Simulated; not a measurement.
Computed results, one entry a study.

```json
{"subject": "Te3As2 (quintuple layer): band gap by G0W0 on HSE06", "lattice_ang": [[4.068, 0.0, 0.0], [-2.034, 3.523, 0.0], [0.0, 0.0, 37.1]], "atoms": [["Te", 0.0, 1.0, 0.5], ["As", 0.3333, 0.6667, 0.5502], ["As", 0.6667, 0.3333, 0.4498], ["Te", 0.6667, 0.3333, 0.5935], ["Te", 0.3333, 0.6667, 0.4065]], "method": "G0W0 on HSE06, plane waves, PAW; PAW set soft_1 (and 1 further level or step)", "program": "unnamed code", "settings_of_one_run": "cutoff 420 eV, 6×6×1 k-mesh, PAW set soft 1, empty bands 294, screening cutoff 39 eV, screening contour deformation, QP bands (v2, c2)", "cost": "2 runs, 16 min in all on 4 threads of Arm Neoverse V2, shared host (the runs of this entry)", "notes": "In doubt: masses and optical values from hybrid runs of this build are listed as unsure (in some of the runs), which bears on the screening that GW takes from such a start. Values taken over the cell’s volume include its vacuum. The structure was relaxed with PBE. Limits: coarse mesh for a sheet; no spin-orbit coupling. Two runs of this series at another level, not shown as steps, test spin-orbit coupling. PBE+SOC against PBE: 0.569 − 0.653 = −0.084 eV. Mesh, set of files and cutoff are the same, but the valence top and conduction bottom lie at other k points, so this need not be the shift of one pair of states.", "results": {"hse06_gap_over_mesh_and_listed_points": "0.998 eV, from k = (0.100, 0.100, 0.000) to k = (0.100, 0.000, 0.000)", "g0w0_hse06_gap_over_all_7_irreducible_mesh_points": "1.259 eV, from k = (0.000, 0.167, 0.000) to k = (0.000, -0.500, 0.000)", "gw_settings": "6×6×1 mesh, 294 empty bands, screening to 39 eV, PAW set soft_1 files", "known_limits": "finite bands, screening cutoff and k mesh; no spin-orbit coupling in G0W0; screening cutoff under 40 eV"}}
```

[Paths, hosts, dates, memory and timing lines, banners, echoed tables and standing remarks are left out of the program output.]

[Logs are printed without paths, hosts, clocks, repeated set-up lines and the standing remarks that a program may print on its own settings, such as how far it seeks lower states.]

[Runs of the session that timed out or met a known fault of the program may be left out.]

[Cells called generated may have been cut or substituted from an entry of the Crystallography Open Database or the Materials Project.]

[Hosts, paths, dates, database ids (printed as entryN), source tags and the programs' standing remarks are cut or masked in the printed files.]
